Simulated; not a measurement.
# BaTe (model cell, started as zinc blende): phonon inputs changed, part 2 of 2

Which inputs matter for the phonons of BaTe (model cell, started as zinc blende), and which break the run?

DFT PBEsol, scalar-relativistic, plane waves, norm-conserving pseudopotentials.

So far, highest frequency on the path or at a solved wavevector (cm⁻¹): step 3 (the dispersion) 137.

The structure was built from a prototype and need not be the compound's stable phase.

## Step 4: Test: three SCF iterations

The change under test: three SCF iterations. The ground state may not be reached. Against the base run the input also has no typed dielectric and Born tensors and no q mesh.

The input, input.yaml:

```yaml
crystal:
  lattice:
    - [0.0, 3.8525925626, 3.8525925626]
    - [3.8525925626, 0.0, 3.8525925626]
    - [3.8525925626, 3.8525925626, 0.0]
  atoms:
    - { symbol: Ba, position: [0.0, 0.0, 0.0] }
    - { symbol: Te, position: [0.25, 0.25, 0.25] }
kpoints:
  mp_grid: { grid: [6, 6, 6] }
hamiltonian:
  xc: pbesol
  pseudopotentials: { kind: nc }
scf:
  occupations: { method: fixed }
  max_iter: 3
output:
  eigenvalues: true
phonons:
  method: dfpt
```

The run is started by

```console
$ dft run input.yaml --threads 4 --pin off --max-ram 7168MiB --backend cpu --events-out ev --progress --plain --runs-dir out
```

Numbers of over 12 decimals in the logs are rounded to 6 here.

The log of the run:

```text
zone centre: on kpoints.mp_grid the ground state, and the responses unless they are solved on pairs of k-points, stand on 30 of the mesh's 216 k-points, reduced under 8 symmetry operations, with k and −k counted as one. Each operation leaves every solved displacement unchanged or reverses it
Engine: dft, x86_64-unknown-linux-gnu
Pseudopotentials: kind: nc
Pseudopotential: Ba, nc, valence charge 10, recommended cutoff 770 eV (normal), Ba.nc.paw (PseudoDojo's, or run here from an input of PseudoDojo's: the run reads no file of this project's for it)
Pseudopotential: Te, nc, valence charge 16, recommended cutoff 1120 eV (normal), Te.nc.paw (PseudoDojo's, or run here from an input of PseudoDojo's: the run reads no file of this project's for it)
Functional definition: PBEsol
  exchange = pbesol_x
  correlation = pbesol_c
Crystal: 2 atoms, lattice volume = 114.364 Å³
Basis set: ecut = 1120 eV, 9721 PW (Γ), exchange–correlation on 120×120×120 points (8 copies of the dense FFT grid, shifted against one another)
Bands: 17, of which v1, the nominal top of the filled ones, is band 13 counted from 1 (12 counted from 0)
Symmetry: 24 space group operations
k-points: 30 of 216 (irreducible under 8 space group operations, time reversal used)
Non-local potential: Ba, projectors of the file, l = 0: 2, l = 1: 2, l = 2: 2, l = 3: 2
Non-local potential: Te, projectors of the file, l = 0: 3, l = 1: 2, l = 2: 2, l = 3: 2
Initial density: superposition of atomic densities (chi_scale 0.1, normalization cell, long waves kept (reshape's long-wave potential 0.00 eV rms))
Initial wavefunctions: pseudopotential atomic-orbital guess
Functional: x = pbesol(κ = 0.804, μ = 0.123457), c = pbesol(β = 0.046)
SCF iter   1: F=—  HF=-3612.116055 eV  |F-HF|=—  |Δ(HF+E_count)|=         —  Δρ=2.90e-2  dr2=1.84e0  ethr=3.10e-3  ⟨swp⟩=20.5  Hψ=10499  notcnv=0
preconditioner: auto → none  [insulator: Δε(μ)=2.220 eV  Ē_g=6.043 eV  n_scr=14 (ndim 8)  ℏωp=9.8 eV  f_vac=0.012  ε∞_Penn≈3.6]
SCF iter   2: F=—  HF=-3611.455720 eV  |F-HF|=—  |Δ(HF+E_count)|=   6.60e-1  Δρ=8.98e-3  dr2=2.19e-1  ethr=3.10e-3  ⟨swp⟩=18.1  Hψ=6003  notcnv=0
SCF iter   3: F=—  HF=-3611.419478 eV  |F-HF|=—  |Δ(HF+E_count)|=   3.62e-2  Δρ=4.12e-3  dr2=2.38e-2  ethr=8.41e-4  ⟨swp⟩=11.7  Hψ=4572  notcnv=0
Error: did not converge after 3 iterations: dr2 = 2.38e-2 (threshold 1.00e-10), under the density mixer `msr1`, which `scf.mixing.algorithm: auto` chose by the deck's other keys (type `scf.mixing.algorithm: msr1` to keep it); at k-index 29, counted from 0 in this SCF's own list of k-points, the highest band that the last eigensolve's fill by count filled, 3.277431 eV, and the lowest that it left empty, 6.032719 eV, l [...]
```

Run time: 5.4 s. Hardware: 4 threads of Intel Xeon Platinum 8488C (Sapphire Rapids), shared host; peak memory 0.67 GiB.

No converged result was reached; the numbers in the log don't describe the system.

The program's message: “did not converge after 3 iterations: dr2 = 2.38e-2 (threshold 1.00e-10), under the density mixer `msr1`, which `scf.mixing.algorithm: auto` chose by the deck's other keys (type `scf.mixing.algorithm: …”

The fault put into the input: too few SCF iterations.

## Step 5: Test: symmetry off

The change under test: symmetry off. The result should not change, only the cost. Against the base run the input also has no typed dielectric and Born tensors and no q mesh.

Edit input.yaml of step 4 so:

```diff
@@ -8,2 +8,3 @@
     - { symbol: Te, position: [0.25, 0.25, 0.25] }
+  symmetry: { detect: false }
 kpoints:
@@ -15,3 +16,2 @@
   occupations: { method: fixed }
-  max_iter: 3
 output:
```

The log of the run:

```text
[...]
Crystal: 2 atoms, lattice volume = 114.364 Å³
Basis set: ecut = 1120 eV, 9721 PW (Γ), exchange–correlation on 120×120×120 points (8 copies of the dense FFT grid, shifted against one another)
Bands: 17, of which v1, the nominal top of the filled ones, is band 13 counted from 1 (12 counted from 0)
Symmetry: 1 space group operations
k-points: 112 of 216 (time reversal used)
[...]
SCF iter   1: F=—  HF=-3612.102878 eV  |F-HF|=—  |Δ(HF+E_count)|=         —  Δρ=2.86e-2  dr2=1.80e0  ethr=3.10e-3  ⟨swp⟩=7.6  Hψ=10180  notcnv=0  defer=211
[...]
SCF iter  11: F=-3611.424713 eV  HF=-3611.424713 eV  |F-HF|=1.64e-11  |Δ(HF+E_count)|=  1.01e-10  Δρ=1.63e-7  dr2=1.93e-11  ethr=1.00e-12  ⟨swp⟩=21.2  Hψ=24347  notcnv=0
SCF 1 converged in 11 iterations: F = -3611.424713 eV  dr2 = 1.93e-11
[...]
SCF converged after 11 iterations
Free energy (F): -3611.424713 eV
[...]
Internal energy: -3611.424713 eV  (E = F + TS)
E sigma→0 (E₀):  -3611.424713 eV
Fermi energy:    3.351434 eV
[...]
--- Band table (eV; the first three rows and the last of 112) ---
  k-point 0: bands = [... 9 lower, -5.4859, 2.8536, 2.8536, 2.8536, 5.8556, 7.5249, 7.5249, 9.3851]
  k-point 1: bands = [... 9 lower, -5.3974, 2.7132, 2.9079, 2.9079, 6.4050, 7.3882, 7.3882, 9.1587]
  k-point 2: bands = [... 9 lower, -5.2322, 2.5960, 3.0098, 3.0098, 7.2255, 7.4299, 7.4299, 8.3677]
  k-point 111: bands = [... 9 lower, -5.1548, 2.6007, 3.0565, 3.0565, 7.3410, 7.7169, 7.7169, 7.8150]
[...]
k mesh reduced under 1 symmetry operation, with k and −k counted as one. Each operation leaves every solved perturbation unchanged. A smaller set is not used because the run's symmetry group and k mesh have no further operation
  ASR residual: 5.723e-4 → 0.000e0 eV/Å²; symmetrization residual: 2.796e-5 eV/Å²
  ASR residual per site (eV/Å²): 4.90e-5 5.72e-4
  Γ frequencies (cm⁻¹): 0.00 0.00 0.00 110.12 110.12 110.12
  non-analytic LO–TO correction: not included (Born effective charges unavailable; polar crystals: no LO–TO splitting at Γ)
```

Run time: 95 s. Hardware: 4 threads; peak memory 3.5 GiB; 6.2 min of CPU time.

Numbers from this step:

| Property | Result |
| --- | --- |
| sum-rule residual before enforcement | 5.72e-4 eV/Å² |

Without the LO-TO term. Patterns of degenerate modes are one choice out of their space. The modes at Γ (shares of kinetic energy by element, %):

```tsv
mode	frequency (cm⁻¹)	symmetry	Ba %	Te %
1	0.0	acoustic	52	48
2	0.0	acoustic	52	48
3	0.0	acoustic	52	48
4	110.1	T2	48	52
5	110.1	T2	48	52
6	110.1	T2	48	52
```

With symmetry off the modes at Γ move by less than 0.1 cm⁻¹.

## Step 6: Test: a typed displacement of 0.01 Å

The change under test: a typed displacement of 0.01 Å. A short step drowns in force noise and a long one picks up anharmonic terms. Against the base run the input also has finite displacements, to which this key belongs, in place of linear response, in a 2×2×2 supercell and no typed dielectric and Born tensors.

input.yaml, the sections that differ from step 5:

```yaml
crystal:
  lattice:
    - [0.0, 3.8525925626, 3.8525925626]
    - [3.8525925626, 0.0, 3.8525925626]
    - [3.8525925626, 3.8525925626, 0.0]
  atoms:
    - { symbol: Ba, position: [0.0, 0.0, 0.0] }
    - { symbol: Te, position: [0.25, 0.25, 0.25] }
phonons:
  method: fd
  supercell: [2, 2, 2]
  temperatures: { t_max: 1000, t_step: 50 }
  qpath:
    path:
      - [[0.0, 0.0, 0.0], [-0.5, -0.5, 0.0], [-0.375, -0.375, 0.25]]
      - [[-0.375, 0.0, 0.375], [0.0, 0.0, 0.0], [0.0, 0.0, 0.5], [-0.5, -0.25, 0.25], [-0.5, -0.5, 0.0]]
    npoints: 10
  amplitude: 0.01
# kpoints, hamiltonian, scf, output: as in step 5
```

The log of the run:

```text
[...]
Crystal: 16 atoms, lattice volume = 914.912 Å³
Basis set: ecut = 1120 eV, 78031 PW (Γ), exchange–correlation on 240×240×240 points (8 copies of the dense FFT grid, shifted against one another)
Bands: 125, of which v1, the nominal top of the filled ones, is band 104 counted from 1 (103 counted from 0)
Symmetry: 192 space group operations
k-points: 4 of 27 (time reversal used)
[...]
SCF iter   1: F=—  HF=-28891.397702 eV  |F-HF|=—  |Δ(HF+E_count)|=         —  Δρ=2.26e-7  dr2=5.62e-10  ethr=4.81e-12  ⟨swp⟩=3.0  Hψ=1251  notcnv=0
[...]
SCF iter   2: F=-28891.397702 eV  HF=-28891.397702 eV  |F-HF|=1.56e-10  |Δ(HF+E_count)|=  1.82e-11  Δρ=8.53e-8  dr2=7.62e-11  ethr=1.00e-12  ⟨swp⟩=5.0  Hψ=1566  notcnv=0
SCF 1 converged in 2 iterations: F = -28891.397702 eV  dr2 = 7.62e-11
Crystal: 2 atoms, lattice volume = 114.364 Å³
Basis set: ecut = 1120 eV, 9721 PW (Γ), exchange–correlation on 120×120×120 points (8 copies of the dense FFT grid, shifted against one another)
Bands: 17, of which v1, the nominal top of the filled ones, is band 13 counted from 1 (12 counted from 0)
Symmetry: 24 space group operations
k-points: 46 of 216 (irreducible under 4 space group operations, time reversal used)
[...]
iter 1 solved again at ethr=9.80e-7 eV; its pass at ethr=3.10e-3 eV (dr2=2.55e-4 eV) is discarded
SCF iter   1: F=—  HF=-3611.424907 eV  |F-HF|=—  |Δ(HF+E_count)|=         —  Δρ=3.15e-6  dr2=3.48e-9  ethr=9.80e-7  ⟨swp⟩=5.0  Hψ=6690  notcnv=0  defer=87
eigensolver tolerance schedule: the retry pair's looser diagonalisation over-reported the residual by 73150.88 of it (diagonalisation noise at an unbounded share of the residual, at the tolerance the schedule requests for it); recorded, not acted on — ethr = c·dr2/N_el stays at c = 1.0e-1
[...]
SCF iter   2: F=—  HF=-3611.424713 eV  |F-HF|=—  |Δ(HF+E_count)|=   1.94e-4  Δρ=1.84e-6  dr2=1.98e-9  ethr=1.34e-11  ⟨swp⟩=5.3  Hψ=2660  notcnv=0  defer=86
[...]
SCF iter   5: F=-3611.424713 eV  HF=-3611.424713 eV  |F-HF|=1.64e-11  |Δ(HF+E_count)|=  6.00e-11  Δρ=3.27e-7  dr2=3.53e-11  ethr=1.00e-12  ⟨swp⟩=14.4  Hψ=6923  notcnv=0
SCF 2 converged in 5 iterations: F = -3611.424713 eV  dr2 = 3.53e-11
[...]
Symmetry: 4 space group operations
k-points: 8 of 27 (time reversal used)
[...]
SCF iter   1: F=—  HF=-28891.399130 eV  |F-HF|=—  |Δ(HF+E_count)|=         —  Δρ=1.02e-4  dr2=2.26e-4  ethr=4.62e-8  ⟨swp⟩=4.6  Hψ=4130  notcnv=0  defer=152
eigensolver tolerance schedule calibrated: the retry pair's looser diagonalisation under-reported the residual by θ = 0.58 (0.12/decade); ethr = c·dr2/N_el runs at the constant in force after the calibration composes with the one it found (an armed cap, an earlier calibration), c = 7.0e-2
[...]
SCF iter   2: F=—  HF=-28891.399122 eV  |F-HF|=—  |Δ(HF+E_count)|=   8.25e-6  Δρ=4.75e-5  dr2=2.41e-5  ethr=4.62e-8  ⟨swp⟩=2.0  Hψ=1705  notcnv=0  defer=147
[...]
SCF iter   8: F=-28891.397518 eV  HF=-28891.397518 eV  |F-HF|=7.64e-11  |Δ(HF+E_count)|=  9.17e-10  Δρ=7.02e-8  dr2=6.10e-11  ethr=1.00e-12  ⟨swp⟩=6.4  Hψ=4166  notcnv=0
SCF 3 converged in 8 iterations: F = -28891.397518 eV  dr2 = 6.10e-11
[...]
SCF iter   8: F=-28891.397543 eV  HF=-28891.397543 eV  |F-HF|=2.18e-11  |Δ(HF+E_count)|=  6.40e-10  Δρ=7.53e-8  dr2=5.83e-11  ethr=1.00e-12  ⟨swp⟩=6.4  Hψ=4133  notcnv=0
SCF 4 converged in 8 iterations: F = -28891.397543 eV  dr2 = 5.83e-11
SCF converged after 2 iterations
Free energy (F): -28891.397702 eV
[...]
Internal energy: -28891.397702 eV  (E = F + TS)
E sigma→0 (E₀):  -28891.397702 eV
Fermi energy:    3.351431 eV
[...]
--- Band table (eV) ---
  k-point 0: bands = [... 100 lower, 3.3472, 3.3472, 3.3472, 3.3472, 5.8556, 6.2149, 6.2149, 6.2149, ... 17 higher]
  k-point 1: bands = [... 100 lower, 3.1967, 3.2713, 3.2713, 3.2713, 6.2893, 6.2893, 6.2893, 6.4050, ... 17 higher]
  k-point 2: bands = [... 100 lower, 3.2035, 3.2035, 3.3514, 3.3514, 6.2102, 6.2102, 6.3161, 6.5771, ... 17 higher]
  k-point 3: bands = [... 100 lower, 3.1913, 3.2060, 3.2601, 3.2601, 6.3904, 6.4057, 6.4057, 6.5768, ... 17 higher]
--- Phonons: 2 displaced members + reference (amplitude 0.01 Å, Σ member SCF iterations 16) ---
  symmetry images taken by strict's conditions (phonons.symmetry_images: auto; settled by no image being taken that strict refuses)
  ASR residual: 1.994e-4 → 0.000e0 eV/Å²; symmetrization residual: 8.483e-5 eV/Å²
  largest component of a force at the reference: 3.8e-17 eV/Å
  ASR residual per site (eV/Å²): 1.99e-4 1.83e-4
  Γ frequencies (cm⁻¹): 0.00 0.00 0.00 110.12 110.12 110.12
  Unit cell's response to a homogeneous field, on a k mesh of 6×6×6: 1 representative field direction (Σ response iterations 9)
  ε∞ (high-frequency dielectric tensor):
        4.075242     0.000000    -0.000000
       -0.000000     4.075242    -0.000000
        0.000000    -0.000000     4.075242
  ε⁰ (static dielectric tensor): not given — the deck does not say what the cell's rigid motions are, and on a molecule in a box or a wire the rigid rotations would enter the sum over the modes at Γ. For a crystal or a slab, whose only rigid motions are the translations, set phonons.rigid_motions: translations.
  Born effective charges Z* (e; rows j = field, columns β = displacement):
    site 0:
         2.04314   -0.00000   -0.00000
         0.00000    2.04314    0.00000
        -0.00000   -0.00000    2.04314
    site 1:
        -2.04314    0.00000    0.00000
        -0.00000   -2.04314   -0.00000
         0.00000    0.00000   -2.04314
  Z* charge neutrality: 9.226e-6 e pre-enforcement
  k-mesh period / interband length: 32.7 Å / 1.70 Å = 19.22 at k = (0.0000, 0.0000, 0.0000), direct gap 3.002 eV — 14 or more, which is no proof of convergence
  optical modes at Γ without the LO–TO term, one row a degenerate level:
      ω (cm⁻¹)  modes    IR ((D/Å)²/amu)
        110.12      3             4.3682
  optical modes at Γ + LO–TO along q̂ = [1.0000, 0.0000, 0.0000]:
      ω (cm⁻¹)  modes    IR ((D/Å)²/amu)
        110.12      2             2.9121
        137.08      1             1.4561
  optical modes at Γ + LO–TO along q̂ = [0.0000, 1.0000, 0.0000]:
      ω (cm⁻¹)  modes    IR ((D/Å)²/amu)
        110.12      2             2.9121
        137.08      1             1.4561
  optical modes at Γ + LO–TO along q̂ = [0.0000, 0.0000, 1.0000]:
      ω (cm⁻¹)  modes    IR ((D/Å)²/amu)
        110.12      2             2.9121
        137.08      1             1.4561
[...]
```

The job ended after 2.9 min (4 threads; peak memory 5.2 GiB; 11 min of CPU time).

This step gave:

```yaml
atoms_in_the_supercell: 16
sum_rule_residual_before_enforcement: 1.99e-4 eV/Å²
miss_of_the_charge_sum_rule: 9.23e-6 e
mean_high_frequency_dielectric_constant: 4.075
largest_born_charge_third_of_the_trace: 2.043 e
```

Without the LO-TO term. Patterns of degenerate modes are one choice out of their space. Modes at Γ, with each element's share of the kinetic energy:

```tsv
mode	frequency (cm⁻¹)	symmetry	Ba %	Te %
1	0.0	acoustic	52	48
2	0.0	acoustic	52	48
3	0.0	acoustic	52	48
4	110.1	T2	48	52
5	110.1	T2	48	52
6	110.1	T2	48	52
```

With finite displacements and a typed displacement of 0.01 Å in place of linear response, the modes at Γ move by less than 0.1 cm⁻¹.

## Step 7: Outcome

* highest optical mode at the zone centre (no LO-TO term), base: 110 cm⁻¹
* lowest optical zone-centre mode, base: 110 cm⁻¹
* highest optical mode at the zone centre (no LO-TO term), symmetry off: 110 cm⁻¹
* lowest optical zone-centre mode, symmetry off: 110 cm⁻¹
* highest optical mode at the zone centre (no LO-TO term), a typed displacement of 0.01 Å: 110 cm⁻¹
* lowest optical zone-centre mode, a typed displacement of 0.01 Å: 110 cm⁻¹

In words: With three SCF iterations the run did not converge: too few SCF iterations. With symmetry off the modes at Γ move by less than 0.1 cm⁻¹. With finite displacements and a typed displacement of 0.01 Å in place of linear response, the modes at Γ move by less than 0.1 cm⁻¹. The program warns that the interpolation holds no quadrupole term, so branches close to Γ can be off in this crystal. Spin-orbit coupling is left out, which can matter for the heavy elements here. The starting cell was built on a prototype and not taken from a measurement, so the phase need not exist. These are harmonic frequencies at zero temperature: anharmonic shifts, linewidths and thermal expansion are left out.

[Logs are printed without paths, hosts, clocks, repeated set-up lines and the standing remarks that a program may print on its own settings, such as how far it seeks lower states.]

[Hosts, paths, dates, database ids (printed as entryN), source tags and the programs' standing remarks are cut or masked in the printed files.]
